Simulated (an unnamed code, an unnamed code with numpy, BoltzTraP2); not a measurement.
Records of electronic-structure calculations.

```json
{"subject": "Ba2SeO (invented, alpha-NaFeO2 type): polar coupling, polarons and model mobilities", "lattice_ang": [[2.1407, 1.2359, 7.1567], [-2.1407, 1.2359, 7.1567], [0.0, -2.4718, 7.1567]], "atoms": [["O", 1.0, 1.0, 1.0], ["Se", 0.5, 0.5, 0.5], ["Ba", 0.2631, 0.2631, 0.2631], ["Ba", 0.7369, 0.7369, 0.7369]], "method": "DFT PBE, scalar-relativistic, plane waves, PAW", "program": "unnamed code and the unnamed code with numpy post-processing", "settings_of_one_run": "cutoff 420 eV, 9×9×9 k-mesh, fixed occupations", "cost": "3 runs, 6 min in all on 2 threads of Intel Xeon 6975P-C (Granite Rapids), shared host (the runs of this entry)", "notes": "The structure was built from a prototype and need not be the compound’s stable phase. The continuum model cannot tell whether a carrier traps itself on a few atoms, as holes do in many halides and oxides. Two models stand side by side: the polaron model dresses the carrier and counts polar modes alone, while the relaxation-time model keeps the bare mass and adds acoustic and impurity scattering, so their mobilities need not agree. Hellwarth’s formula also reads low where kT is well under the phonon energy, by about 3kT/2ħω. These are closed-form models on parabolic, isotropic bands, good for trends. They leave out intervalley, optical deformation and piezoelectric scattering, so where polar coupling is weak the mobilities can be several times too high, for holes up to ten times. Semilocal functionals usually give gaps that are too small, and light masses that are too light along with them. Spin–orbit coupling is left out, which can shift and split bands of the heavier elements. The structure was built on a prototype and is not known to exist; its stability against other structures was not tested.", "results": {"electron_polaron": "α = 2.8, binding 95.1 meV, Hellwarth mobility (polar modes) 15.8 cm²/Vs at 300 K", "hole_polaron": "α = 4.17, binding 146 meV, Hellwarth mobility (polar modes) 3.42 cm²/Vs at 300 K", "electron_mobility_model_300_k_1e17_cm_minus3": "33.1 cm²/Vs", "electron_hydrogenic_level": "1.25 meV, effective-mass donor or acceptor, conductivity mass and static constant", "electron_bohr_radius": "80.6 Å", "hole_hydrogenic_level": "2.71 meV, effective-mass donor or acceptor, conductivity mass and static constant", "hole_bohr_radius": "37.1 Å", "wannier_exciton_binding": "169, 0.854 meV, with eps_inf and with eps_static"}}
```

[Launcher and loader lines and one remark on files are left out of these logs.]

[Logs are printed without paths, hosts, clocks, repeated set-up lines and the standing remarks that a program may print on its own settings, such as how far it seeks lower states.]

[Hosts, paths, dates, database ids (printed as entryN), source tags and the programs' standing remarks are cut or masked in the printed files.]
